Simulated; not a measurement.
```json
{"subject": "HfGe (model cell, started as NiAs type): from the cell to its phonons", "lattice_ang": [[3.7614, 0.0, 0.0], [-1.8807, 3.2574, -0.0], [-0.0, -0.0, 6.6094]], "atoms": [["Hf", 0.0, 0.0, 0.0], ["Hf", 0.0, 0.0, 0.5], ["Ge", 0.3333, 0.6667, 0.25], ["Ge", 0.6667, 0.3333, 0.75]], "method": "DFT PBEsol, scalar-relativistic, plane waves, PAW", "program": "unnamed code", "settings_of_one_run": "cutoff 420 eV, 12×12×6 k-mesh, 2×2×1 q-mesh, Methfessel-Paxton occupations, smearing width 0.15 eV", "cost": "1 run, 11 min in all on 4 threads of Arm Neoverse N1, shared host (the runs of this entry)", "notes": "The structure was built from a prototype and need not be the compound’s stable phase. The q mesh is too sparse to interpolate, so only the solved wavevectors are given. With no gap, or one that is small against the smearing, the frequencies hang on the k mesh and the smearing, most of all near Kohn anomalies. Spin-orbit coupling is left out, which can matter for the heavy elements here. The starting cell was built on a prototype and not taken from a measurement, so the phase need not exist. These are harmonic frequencies at zero temperature: anharmonic shifts, linewidths and thermal expansion are left out.", "results": {"space_group_within_0p01_a": "P6_3/mmc", "volume_per_atom": "20.2 Å³", "electronic_character": "no gap on this mesh", "highest_optical_mode_at_the_zone_centre_no_lo_to_term": "231 cm⁻¹", "lowest_optical_zone_centre_mode": "104 cm⁻¹", "lowest_mode_on_the_q_mesh_acoustic_modes_at_gamma_apart": "70.3 cm⁻¹", "imaginary_modes_on_the_2x2x1_q_mesh": "none"}}
```

[Logs are printed without paths, hosts, clocks, repeated set-up lines and the standing remarks that a program may print on its own settings, such as how far it seeks lower states.]

[Hosts, paths, dates, database ids (printed as entryN), source tags and the programs' standing remarks are cut or masked in the printed files.]
